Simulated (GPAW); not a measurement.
# ethene-1,2-dithiol between two Ir chains: relaxation, then transmission at several levels, part 2 of 3

Aim: the conductance of ethene-1,2-dithiol between two Ir chains after relaxation, and whether geometry, basis or functional moves it most.

GPAW 26.7.0; GPAW LCAO, PAW setups; relaxation of the junction within the symmetry of its start, lead ends held (the session's first sound run).

So far, transmission at the Fermi level (one spin): step 3 (GPAW, dzp) 0.535.

## Step 4: GPAW, szp: basis = "szp(dzp)"

Level of this step: GPAW LCAO, PAW setups; Landauer transmission from Green's functions with principal layers (ASE), zero bias (GPAW).

The second zeta is dropped, the polarisation orbitals stay.

Input file run.py:

```python
import json
import numpy as np
from ase import Atoms
from ase.transport.calculators import TransportCalculator
from gpaw import GPAW, FermiDirac
from gpaw.lcao.tools import get_lcao_hamiltonian
from scipy.linalg import eigh

# The junction with lead layers at both ends, along the third cell vector
device = Atoms(
    ['Ir', 'Ir', 'Ir', 'Ir', 'Ir', 'Ir', 'Ir', 'Ir', 'S', 'H', 'C', 'C', 'H', 'S', 'Ir', 'Ir', 'Ir', 'Ir', 'Ir', 'Ir', 'Ir', 'Ir'],
    positions=[
        [4.72776, 4.50000, 1.15000],
        [4.72776, 4.50000, 3.45000],
        [4.72776, 4.50000, 5.75000],
        [4.72776, 4.50000, 8.05000],
        [4.72776, 4.50000, 10.35000],
        [4.72776, 4.50000, 12.65000],
        [4.72776, 4.50000, 14.95000],
        [5.60126, 4.50000, 17.12542],
        [3.96929, 4.50000, 18.59507],
        [6.29823, 4.50000, 20.64624],
        [4.15971, 4.50000, 20.31924],
        [5.29580, 4.50000, 21.13347],
        [3.15728, 4.50001, 20.80647],
        [5.48622, 4.50001, 22.85763],
        [3.85426, 4.50000, 24.32729],
        [4.72776, 4.50000, 26.50271],
        [4.72776, 4.50000, 28.80271],
        [4.72776, 4.50000, 31.10271],
        [4.72776, 4.50000, 33.40271],
        [4.72776, 4.50000, 35.70271],
        [4.72776, 4.50000, 38.00271],
        [4.72776, 4.50000, 40.30271]],
    cell=[[9.45551, 0.0, 0.0], [0.0, 9.0, 0.0], [0.0, 0.0, 41.45271]],
    pbc=True)

# One principal layer of the lead: the first 5 atoms of the device
lead = Atoms(
    ['Ir', 'Ir', 'Ir', 'Ir', 'Ir'],
    positions=[
        [4.72776, 4.50000, 1.15000],
        [4.72776, 4.50000, 3.45000],
        [4.72776, 4.50000, 5.75000],
        [4.72776, 4.50000, 8.05000],
        [4.72776, 4.50000, 10.35000]],
    cell=[[9.45551, 0.0, 0.0], [0.0, 9.0, 0.0], [0.0, 0.0, 11.5]],
    pbc=True)

settings = dict(mode='lcao', basis='szp(dzp)', xc='PBE', h=0.2,
                occupations=FermiDirac(0.1), maxiter=250,
                mixer=dict(beta=0.1, nmaxold=8, weight=100.0),
                convergence=dict(density=0.0001))
energies = np.arange(-2, 2 + 1e-9, 0.025)
eta = 0.0001
n1, n2 = 1, 1
# k and -k transmit alike, so half of the mesh across the current serves
mesh = [(i, j) for i in range(n1) for j in range(n2) if (i, j) <= (-i % n1, -j % n2)]
weights = np.array([1 if (i, j) == (-i % n1, -j % n2) else 2 for i, j in mesh]) / (n1 * n2)


def ground_state(atoms, size, txt):
    atoms.calc = GPAW(kpts={'size': size, 'gamma': True}, symmetry={'tolerance': 1e-3}, txt=txt, **settings)
    atoms.get_potential_energy()
    return atoms.calc.get_fermi_level()


def blocks(atoms, fermi, points, nz, cells):
    """H - E_F S and S between cell 0 and the cells above it, at each point across the current."""
    kz = np.arange(nz) / nz
    calc = atoms.calc.fixed_density(kpts=[(*k, z) for k in points for z in kz], symmetry='off', txt=None)
    H, S = get_lcao_hamiltonian(calc)
    H = (H - fermi * S).reshape(len(H), len(points), nz, *S.shape[1:])
    S = S.reshape(H.shape[1:])
    phases = [np.exp(-2j * np.pi * kz * R) / nz for R in cells]
    return [(np.einsum('skzij,z->ksij', H, p), np.einsum('kzij,z->kij', S, p)) for p in phases]


def pair(a, b):
    return np.block([[a, b], [b.T.conj(), a]])


def count_channels(h, s, cells, nk=240):
    """Half the number of times that the lead's bands cross each energy, unfolded to its shortest repeat."""
    b = len(h) // cells
    bands = []
    for k in (np.arange(nk + 1) + 0.5) / nk:
        hk, sk = h[:b, :b].copy(), s[:b, :b].copy()
        for R in range(1, cells):
            phase, block = np.exp(2j * np.pi * k * R), slice(R * b, (R + 1) * b)
            hk += h[:b, block] * phase + (h[:b, block] * phase).T.conj()
            sk += s[:b, block] * phase + (s[:b, block] * phase).T.conj()
        w, u = eigh(sk)
        x = u[:, w > 1e-5] / w[w > 1e-5]**0.5  # drop near-dependent combinations
        bands.append(np.r_[eigh(x.T.conj() @ hk @ x, eigvals_only=True), [1e9] * (w <= 1e-5).sum()])
    below = np.array(bands)[:, :, None] < energies
    return (below[1:] != below[:-1]).sum((0, 1)) / 2


fermi_lead = ground_state(lead, (1, 1, 10), 'lead.txt')
fermi_device = ground_state(device, (1, 1, 2), 'device.txt')
T, channels, eigen, tail, misfit, shifts = [], [], [], 0.0, 0.0, []
for first in range(0, len(mesh), 229):
    points = [(i / n1, j / n2) for i, j in mesh[first:first + 229]]
    (H0k, S0k), (H1k, S1k), (H2k, _) = blocks(lead, fermi_lead, points, 5, range(3))
    [(Hk, Sk)] = blocks(device, fermi_device, points, 2, [0])
    tail = max(tail, abs(H2k).max())
    for H0, S0, H1, S1, H, S in zip(H0k, S0k, H1k, S1k, Hk, Sk):
        n = len(S0)
        # Shift the lead onto the potential of the device's first layer
        shift = ((H[:, 0, 0] - H0[:, 0, 0]) / S0[0, 0]).real.mean()
        shifts.append(shift)
        misfit = max(misfit, abs(H[:, :n, :n] - H0 - shift * S0).max())
        Tk, Ck, Ek = [], [], []
        for s in range(len(H)):
            t = s % len(H0)  # a lead without moments serves both spins
            h1, s1 = pair(H0[t] + shift * S0, H1[t] + shift * S1), pair(S0, S1)
            leads = dict(h1=h1, s1=s1, energies=energies, eta=eta, eta1=eta, eta2=eta)
            calc = TransportCalculator(h=H[s], s=S, eigenchannels=3, **leads)
            Tk.append(calc.get_transmission())
            Ek.append(np.sort(calc.eigenchannels_ne, axis=0)[::-1])
            Ck.append(count_channels(h1, s1, 10))
        T.append(Tk)
        channels.append(Ck)
        eigen.append(Ek)
T, channels = np.array(T), np.array(channels)
mean, open_channels = np.einsum('kse,k->se', T, weights), np.einsum('kse,k->se', channels, weights)

print(f'basis functions: device {len(S)}, principal layer {n}')
print(f'Fermi level: lead {fermi_lead:.4f} eV, device {fermi_device:.4f} eV; lead shifted by {np.mean(shifts):.4f} eV')
print(f'largest coupling past the next layer {tail:.2e} eV, largest misfit of the first layer {misfit:.3f} eV')
print('  E-E_F (eV)   ' + 'T (one spin)  channels')
for e, t, c in zip(energies, mean.T, open_channels.T):
    print(f'{e:10.3f}  ', *[f'{x:11.4e}' for x in t], *[f'{x:9.4f}' for x in c])

kT = 8.617333e-5 * 300
fine = np.linspace(energies[0], energies[-1], 4001)
both = np.exp(np.interp(fine, energies, np.log(np.maximum(mean.sum(0) * 2 / len(mean), 1e-30))))
fermi = lambda mu: 1 / (1 + np.exp(np.clip((fine - mu) / kT, -200, 200)))
slope = fermi(0) * (1 - fermi(0)) / kT
G = np.trapezoid(both * slope, fine) / 2
seebeck = -np.trapezoid(both * slope * fine, fine) / (2 * G * 300) * 1e6
print(f'conductance at 300 K: {G:.5g} G0 a cell; thermopower {seebeck:.4g} uV/K')
bias = [0.1, 0.2, 0.5, 1.0, 1.5, 2.0]
current = [38.74 * np.trapezoid(both * (fermi(V / 2) - fermi(-V / 2)), fine) for V in bias]
for V, I in zip(bias, current):
    print(f'current from the zero-bias T(E) at {V} V: {I:.5g} uA')
zero = abs(energies).argmin()
json.dump(dict(energies=energies.tolist(), T=mean.tolist(), channels=open_channels.tolist(), G=G, seebeck=seebeck,
               bias=bias, current=current, tail=tail, misfit=misfit, shift=np.mean(shifts), n_device=len(S), n_lead=n,
               fermi=[fermi_lead, fermi_device], energy=device.get_potential_energy(),
               moments=device.get_magnetic_moments().tolist(), mesh=mesh, weights=weights.tolist(),
               T_k=T[:, :, zero].tolist(), eigen=np.array(eigen[0]).tolist()), open('result.json', 'w'))
```

Command:

```sh
> OMP_NUM_THREADS=1 OPENBLAS_NUM_THREADS=1 python run.py
```

Output:

```text
basis functions: device 284, principal layer 75
Fermi level: lead -3.6697 eV, device -3.5940 eV; lead shifted by -0.0114 eV
largest coupling past the next layer 1.48e-06 eV, largest misfit of the first layer 0.117 eV
  E-E_F (eV)   T (one spin)  channels
    -2.000    4.9718e-01    4.0000
    -1.975    4.4199e-01    4.0000
    -1.950    4.0269e-01    4.0000
    -1.925    3.7424e-01    4.0000
    -1.900    3.5330e-01    4.0000
    -1.875    3.3772e-01    4.0000
    -1.850    3.2605e-01    4.0000
    -1.825    3.1708e-01    4.0000
    -1.800    3.1017e-01    4.0000
    -1.775    3.0462e-01    4.0000
    -1.750    2.9994e-01    4.0000
    -1.725    2.9574e-01    4.0000
    -1.700    2.9175e-01    4.0000
    -1.675    2.8774e-01    4.0000
    -1.650    2.8355e-01    4.0000
    -1.625    2.7906e-01    4.0000
[...]
1.825    2.8942e-02    3.0000
     1.850    2.7855e-02    3.0000
     1.875    2.6325e-02    3.0000
     1.900    2.4200e-02    3.0000
     1.925    2.1370e-02    3.0000
     1.950    1.9907e-02    1.0000
     1.975    1.5108e-02    1.0000
     2.000    8.3743e-03    1.0000
conductance at 300 K: 0.5393 G0 a cell; thermopower 15.02 uV/K
current from the zero-bias T(E) at 0.1 V: 4.0849 uA
current from the zero-bias T(E) at 0.2 V: 7.6747 uA
current from the zero-bias T(E) at 0.5 V: 17.144 uA
current from the zero-bias T(E) at 1.0 V: 36.597 uA
current from the zero-bias T(E) at 1.5 V: 55.544 uA
current from the zero-bias T(E) at 2.0 V: 69.591 uA
```

Wall time 4.1 min (1 thread of Arm Neoverse N1, shared host); peak memory 1.5 GiB.

Numbers from this step:

```yaml
conductance: 0.5393 G₀
largest_misfit_of_the_first_principal_layer: 0.1174 eV
shift_that_aligns_the_lead: -0.01136 eV
basis_functions_of_the_junction: 284
basis_functions_of_a_principal_layer: 75
transmission_at_the_fermi_level_one_spin: 0.5806
open_channels_of_the_lead_at_the_fermi_level_one_spin: 6
```

One spin. Transmission, zone mean against energy, zero at the Fermi level:

energy (eV), transmission, zone mean and a bar:
```
   -2.000       0.50 ##############
   -1.800       0.31 ########
   -1.600       0.27 #######
   -1.400       0.21 ######
   -1.200       0.23 ######
   -1.000       0.38 ##########
   -0.800       0.87 ########################
   -0.700       1.09 ##############################
   -0.600       0.89 ########################
   -0.400       0.53 ##############
   -0.200       0.58 ################
    0.000       0.58 ################
    0.200       0.19 #####
    0.325       1.02 ############################
    0.400       0.33 #########
    0.600       0.06 #
    0.800       0.05 #
    1.000       0.05 #
    1.200       0.04 #
    1.400       0.04 #
    1.600       0.03 #
    1.800       0.03 #
    2.000       0.01
```

Crossings of the lead's bands, unfolded to its shortest repeat. The open channels, zone mean by energy, zero at the Fermi level:

energy (eV), open channels, zone mean and a bar from the least value:
```
   -2.000       4.00 ##################
   -1.900       4.00 ##################
   -1.800       4.00 ##################
   -1.700       4.00 ##################
   -1.600       4.00 ##################
   -1.500       4.00 ##################
   -1.400       4.00 ##################
   -1.300       6.00 ##############################
   -1.200       6.00 ##############################
   -1.100       6.00 ##############################
   -1.000       6.00 ##############################
   -0.900       6.00 ##############################
   -0.800       6.00 ##############################
   -0.700       6.00 ##############################
   -0.600       6.00 ##############################
   -0.500       6.00 ##############################
   -0.400       6.00 ##############################
   -0.300       6.00 ##############################
   -0.200       6.00 ##############################
   -0.100       6.00 ##############################
    0.000       6.00 ##############################
    0.100       4.00 ##################
    0.200       4.00 ##################
    0.300       4.00 ##################
    0.400       4.00 ##################
    0.500       4.00 ##################
    0.600       4.00 ##################
    0.700       4.00 ##################
    0.800       3.00 ############
    0.900       3.00 ############
    1.000       3.00 ############
    1.100       3.00 ############
    1.200       3.00 ############
    1.300       3.00 ############
    1.400       3.00 ############
    1.500       3.00 ############
    1.600       3.00 ############
    1.700       3.00 ############
    1.800       3.00 ############
    1.900       3.00 ############
    2.000       1.00
```

Not self-consistent under bias; the bias window is split evenly. Current through one cell, from the zero-bias transmission against bias:

```csv
bias (V),"current through one cell, from the zero-bias transmission (μA)"
0.100,4.08
0.200,7.67
0.500,17.1
1.000,36.6
1.500,55.5
2.000,69.6
```

Transmission of the three most open eigenchannels against energy, zero at the Fermi level:

```csv
energy (eV),channel 1,channel 2,channel 3
-2.000,0.263,0.233,7.5e-4
-1.900,0.235,0.117,8.9e-4
-1.800,0.239,0.0700,0.00104
-1.700,0.239,0.0511,0.00118
-1.600,0.229,0.0435,0.00134
-1.500,0.204,0.0428,0.00152
-1.400,0.158,0.0506,0.00175
-1.300,0.0985,0.0740,0.00287
-1.200,0.135,0.0931,0.00551
-1.100,0.170,0.126,0.00768
-1.000,0.230,0.137,0.0106
-0.900,0.432,0.145,0.0144
-0.800,0.734,0.118,0.0163
-0.700,0.995,0.0777,0.0187
-0.600,0.819,0.0492,0.0191
-0.500,0.636,0.0318,0.0194
-0.400,0.489,0.0214,0.0203
-0.300,0.475,0.0196,0.0154
-0.200,0.551,0.0198,0.0117
-0.100,0.520,0.0203,0.00828
0.000,0.555,0.0200,0.00558
0.100,0.147,0.0222,0.00210
0.200,0.164,0.0209,0.00148
0.300,0.798,0.0213,0.00116
0.400,0.303,0.0221,9.5e-4
0.500,0.0780,0.0231,7.9e-4
0.600,0.0369,0.0246,6.5e-4
0.700,0.0264,0.0229,5.3e-4
0.800,0.0336,0.0168,2.5e-4
0.900,0.0415,0.0138,3.5e-4
1.000,0.0409,0.0123,4.5e-4
1.100,0.0371,0.0115,6.2e-4
1.200,0.0321,0.0112,8.5e-4
1.300,0.0270,0.0112,0.00118
1.400,0.0227,0.0115,0.00162
1.500,0.0193,0.0119,0.00217
1.600,0.0169,0.0123,0.00281
1.700,0.0153,0.0124,0.00343
1.800,0.0146,0.0114,0.00370
1.900,0.0154,0.00626,0.00250
2.000,0.00837,3.3e-9,3.9e-10
```

The conductance, 0.539 G₀, lies 6.7 % above that of the dzp run.

## Step 5: GPAW, sz: basis = "sz(dzp)"

One function for each valence shell of the setup, as for a first survey of a large system.

Changes to run.py since step 4:

```diff
@@ -49,3 +49,3 @@
 
-settings = dict(mode='lcao', basis='szp(dzp)', xc='PBE', h=0.2,
+settings = dict(mode='lcao', basis='sz(dzp)', xc='PBE', h=0.2,
                 occupations=FermiDirac(0.1), maxiter=250,
```

Output:

```text
basis functions: device 210, principal layer 60
Fermi level: lead -3.6754 eV, device -3.6068 eV; lead shifted by -0.0115 eV
largest coupling past the next layer 1.47e-06 eV, largest misfit of the first layer 0.071 eV
  E-E_F (eV)   T (one spin)  [channel counts left out]
    -2.000    3.2853e-01
    -1.975    3.1055e-01
    -1.950    2.9686e-01
[...]
1.975    4.0352e-03
     2.000    8.2935e-04
conductance at 300 K: 0.64082 G0 a cell; thermopower 14.65 uV/K
current from the zero-bias T(E) at 0.1 V: 4.8604 uA
current from the zero-bias T(E) at 0.2 V: 9.152 uA
current from the zero-bias T(E) at 0.5 V: 21.567 uA
current from the zero-bias T(E) at 1.0 V: 42.797 uA
current from the zero-bias T(E) at 1.5 V: 63.335 uA
current from the zero-bias T(E) at 2.0 V: 74.914 uA
```

Elapsed: 2.8 min, on 1 thread; peak memory 1.5 GiB.

Numbers from this step:

* conductance: 0.6408 G₀
* largest coupling past the next principal layer: 1.47e-6 eV
* largest misfit of the first principal layer: 0.07149 eV
* shift that aligns the lead: -0.01153 eV
* basis functions of the junction: 210
* basis functions of a principal layer: 60
* transmission at the Fermi level (one spin): 0.6830

One spin. Transmission, zone mean against energy, zero at the Fermi level:

```csv
energy (eV),"transmission, zone mean"
-2.000,0.329
-1.900,0.279
-1.800,0.265
-1.700,0.262
-1.600,0.258
-1.500,0.245
-1.400,0.213
-1.300,0.178
-1.200,0.219
-1.100,0.281
-1.000,0.355
-0.900,0.515
-0.800,0.684
-0.700,0.941
-0.600,1.15
-0.500,1.03
-0.400,0.801
-0.300,0.699
-0.200,0.716
-0.100,0.659
0.000,0.683
0.100,0.186
0.200,0.313
0.275,0.980
0.300,0.637
0.400,0.106
0.500,0.0489
0.600,0.0345
0.700,0.0294
0.800,0.0324
0.900,0.0346
1.000,0.0343
1.100,0.0322
1.200,0.0293
1.300,0.0264
1.400,0.0239
1.500,0.0221
1.600,0.0208
1.700,0.0196
1.800,0.0175
1.900,0.0121
2.000,8.3e-4
```

The conductance, 0.641 G₀, lies 27 % above that of the dzp run.

## Step 6: RPBE in the dzp basis: xc = "RPBE"

Back in the dzp basis, the functional changes from PBE to RPBE, to set the spread between functionals beside that between bases.

Changes to run.py since step 5:

```diff
@@ -49,3 +49,3 @@
 
-settings = dict(mode='lcao', basis='sz(dzp)', xc='PBE', h=0.2,
+settings = dict(mode='lcao', basis='dzp', xc='RPBE', h=0.2,
                 occupations=FermiDirac(0.1), maxiter=250,
```

Output:

```text
basis functions: device 494, principal layer 135
Fermi level: lead -3.8623 eV, device -3.6838 eV; lead shifted by -0.0051 eV
largest coupling past the next layer 1.47e-06 eV, largest misfit of the first layer 0.101 eV
  E-E_F (eV)   T (one spin)  [channel counts left out]
    -2.000    1.2115e+00
    -1.975    1.0440e+00
    -1.950    8.5430e-01
[...]
1.975    1.5516e-02
     2.000    1.0385e-02
conductance at 300 K: 0.50114 G0 a cell; thermopower 18.56 uV/K
current from the zero-bias T(E) at 0.1 V: 3.7996 uA
current from the zero-bias T(E) at 0.2 V: 7.1479 uA
current from the zero-bias T(E) at 0.5 V: 15.756 uA
current from the zero-bias T(E) at 1.0 V: 36.893 uA
current from the zero-bias T(E) at 1.5 V: 57.019 uA
current from the zero-bias T(E) at 2.0 V: 71.556 uA
```

Elapsed: 7.5 min, on 1 thread; peak memory 1.6 GiB.

Numbers from this step:

- conductance: 0.5011 G₀
- largest misfit of the first principal layer: 0.1007 eV
- shift that aligns the lead: -0.005128 eV
- basis functions of the junction: 494
- basis functions of a principal layer: 135
- transmission at the Fermi level (one spin): 0.5340

The conductance, 0.501 G₀, lies 0.8 % below that of the dzp run.

## Step 7: Without the relaxation: geometry = "as built"

The dzp basis with PBE on the structure as first built shows what the relaxation was worth.

Changes to run.py since step 6:

```diff
@@ -19,10 +19,10 @@
         [4.72776, 4.50000, 14.95000],
-        [5.60126, 4.50000, 17.12542],
-        [3.96929, 4.50000, 18.59507],
-        [6.29823, 4.50000, 20.64624],
-        [4.15971, 4.50000, 20.31924],
-        [5.29580, 4.50000, 21.13347],
-        [3.15728, 4.50001, 20.80647],
-        [5.48622, 4.50001, 22.85763],
-        [3.85426, 4.50000, 24.32729],
+        [4.72776, 4.50000, 17.25000],
+        [3.25000, 4.50000, 19.14109],
+        [6.03333, 4.50000, 19.90394],
+        [4.06061, 4.50000, 20.67046],
+        [5.39490, 4.50000, 20.78225],
+        [3.42218, 4.50001, 21.54877],
+        [6.20551, 4.50001, 22.31161],
+        [4.72776, 4.50000, 24.20271],
         [4.72776, 4.50000, 26.50271],
@@ -49,3 +49,3 @@
 
-settings = dict(mode='lcao', basis='dzp', xc='RPBE', h=0.2,
+settings = dict(mode='lcao', basis='dzp', xc='PBE', h=0.2,
                 occupations=FermiDirac(0.1), maxiter=250,
```

Output:

```text
basis functions: device 494, principal layer 135
Fermi level: lead -3.9537 eV, device -3.8304 eV; lead shifted by -0.0128 eV
largest coupling past the next layer 1.48e-06 eV, largest misfit of the first layer 0.192 eV
  E-E_F (eV)   T (one spin)  [channel counts left out]
    -2.000    3.3336e-01
    -1.975    3.2753e-01
    -1.950    3.2260e-01
[...]
1.975    6.2809e-05
     2.000    7.4624e-04
conductance at 300 K: 0.82144 G0 a cell; thermopower 27.54 uV/K
current from the zero-bias T(E) at 0.1 V: 6.2758 uA
current from the zero-bias T(E) at 0.2 V: 12.377 uA
current from the zero-bias T(E) at 0.5 V: 35.001 uA
current from the zero-bias T(E) at 1.0 V: 67.65 uA
current from the zero-bias T(E) at 1.5 V: 93.326 uA
current from the zero-bias T(E) at 2.0 V: 117.07 uA
```

Elapsed: 6.9 min, on 1 thread; peak memory 1.6 GiB.

Numbers from this step:

```yaml
conductance: 0.8214 G₀
largest_coupling_past_the_next_principal_layer: 1.48e-6 eV
largest_misfit_of_the_first_principal_layer: 0.1923 eV
shift_that_aligns_the_lead: -0.01283 eV
transmission_at_the_fermi_level_one_spin: 0.8599
```

The conductance, 0.821 G₀, lies 63 % above that of the dzp run. At 0.075 eV T drops to or jumps from 0.221 where the lead's channel count changes: a band edge of the lead lies in the thermal window, and enters the average.

## Step 8: The ladder

Times are for 1 thread of Arm Neoverse N1, shared host. Results by setting:

```csv
no.,run,conductance (G₀),time,memory (GiB)
1,dzp,0.5054,7.5 min,1.6
2,szp,0.5393,4.1 min,1.5
3,sz,0.6408,2.8 min,1.5
4,dzp RPBE,0.5011,7.5 min,1.6
5,asbuilt,0.8214,6.9 min,1.6
```

(Continued in part 3 of 3.)

[Logs are printed without paths, hosts, clocks, repeated set-up lines and the standing remarks that a program may print on its own settings, such as how far it seeks lower states.]

[Hosts, paths, dates, database ids (printed as entryN), source tags and the programs' standing remarks are cut or masked in the printed files.]
